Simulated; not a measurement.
Entries from a set of simulations; values are calculated unless marked as measured.

```
(ZnSe)2(CdS)1 [001] superlattice, started as zinc blende: from the cell to its p
1.0
     2.84563    2.84563    0.00000
    -2.82384    2.82384    0.00000
     2.83473    0.01089    8.60434
Cd S Se Zn
1 1 2 2
Direct
  0.66070 0.33930 0.67860
  0.07277 0.42723 0.85446
  0.41977 0.08023 0.16046
  0.75809 0.74191 0.48381
  0.00046 0.99954 0.99907
  0.33820 0.66180 0.32360
# method: DFT PBEsol, scalar-relativistic, plane waves, PAW
# program: unnamed code
# settings of one run: cutoff 420 eV, 8×8×8 k-mesh, fixed occupations
# cost: 4 runs, 19 min in all on 8 threads of AMD EPYC 9R45, shared host (the runs of this entry)
# notes: The structure was built from a prototype and need not be the compound’s stable phase. The program’s warnings: field response mesh resolution and symmetry narrowed by fft grid. With the field response the log warns that the k mesh is coarse for the force constants too, so the frequencies may not be converged. The starting cell was built on a prototype and not taken from a measurement, so the phase need not exist. With the macroscopic field of the longitudinal modes the top of the zone-centre spectrum lies at 300 cm⁻¹, against 283 cm⁻¹ without it. Averaged over orientations, the strongest Raman line at 532 nm and 300 K is at 52 cm⁻¹, among the modes without the field; [rest of the remark cut]
# space group after relaxation (within 0.01 Å): Imm2
# volume per atom: 23.0 Å³
# gap on the k-mesh: 0.979 eV
# highest optical mode at the zone centre (no LO-TO term): 283 cm⁻¹
# top of the zone-centre spectrum with the field: 300 cm⁻¹
# lowest optical zone-centre mode: 52.0 cm⁻¹
# mean high-frequency dielectric constant: 7.18
# mean static dielectric constant: 10.4
# largest Born charge (third of the trace): -2.25 e
# imaginary modes at Γ (the only wavevector solved): none
```

[Logs are printed without paths, hosts, clocks, repeated set-up lines and the standing remarks that a program may print on its own settings, such as how far it seeks lower states.]

[Hosts, paths, dates, database ids (printed as entryN), source tags and the programs' standing remarks are cut or masked in the printed files.]
